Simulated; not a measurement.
Entries from a set of simulations; values are calculated unless marked as measured.

## Random alloy of the diamond Si-Ge line, x = 0.625 (64 atoms): geometry optimisation

The cell holds 64 atoms: 24 Si and 40 Ge. Cell: a = 11.285 Å, b = 11.290 Å, c = 11.291 Å, α = 90.0°, β = 90.0°, γ = 90.0°. It derives from Si (diamond Si-Ge) and Ge, repeated 2×2×2. diamond Si-Ge: 64 atoms, 40 of 64 Si sites given to Ge at random, cell and internal coordinates interpolated linearly between the end members (Vegard's rule), displaced by a Gaussian of 0.02 Å. Lattice constants are starting values near those of PBE; then relaxed.

| Property | Result |
| --- | --- |
| method | Kohn-Sham DFT, PBE, PAW (set soft_2), plane waves (and 3 further levels or steps) |
| program | unnamed code |
| settings of one run | cutoff 420 eV, 1×1×1 k-mesh, Fermi-Dirac occupations, smearing width 0.025 eV, threads 4, repeats 1×1×1, PAW set soft 2 |
| cost | 7 runs, 12 min in all on 4 threads of Arm Neoverse V2, shared host (the runs of this entry) |
| notes | One k-point samples the zone, so gaps and level spacings can miss the band edges. Between filled and empty levels lie 0.363 eV (at Γ alone); a semilocal functional tends to put such gaps too low. The host structure and its lattice constant were typed by rule, without a check against the phase diagram. Only the Γ point is sampled in the main run, in a cell whose shortest periodic width is 11 Å. |
| energy change in the relaxation | -17.32 meV/atom |
| r.m.s. displacement | 0.061 Å |
| largest displacement | 0.105 Å |
| free energy per atom | -2922.6528 eV/atom |
| density | 4.132 g/cm³ |
| pressure | -0.0005055 GPa |
| r.m.s. force component | 0.00518 eV/Å |
| spacing of highest filled and lowest empty level | 0.3632 eV |
| wall time of the 7 DFT runs | 12 min |

Relaxation lowers the energy by 17.3 meV/atom and moves atoms by 0.061 Å r.m.s.; the r.m.s. force component goes from 0.39 to 0.0052 eV/Å. Displacements are taken in the final cell, so they leave out its strain. By the final cutoffs no bond was broken or made. The cell shrank by 0.4 % in volume.

[Hosts, paths, dates, database ids (printed as entryN), source tags and the programs' standing remarks are cut or masked in the printed files.]
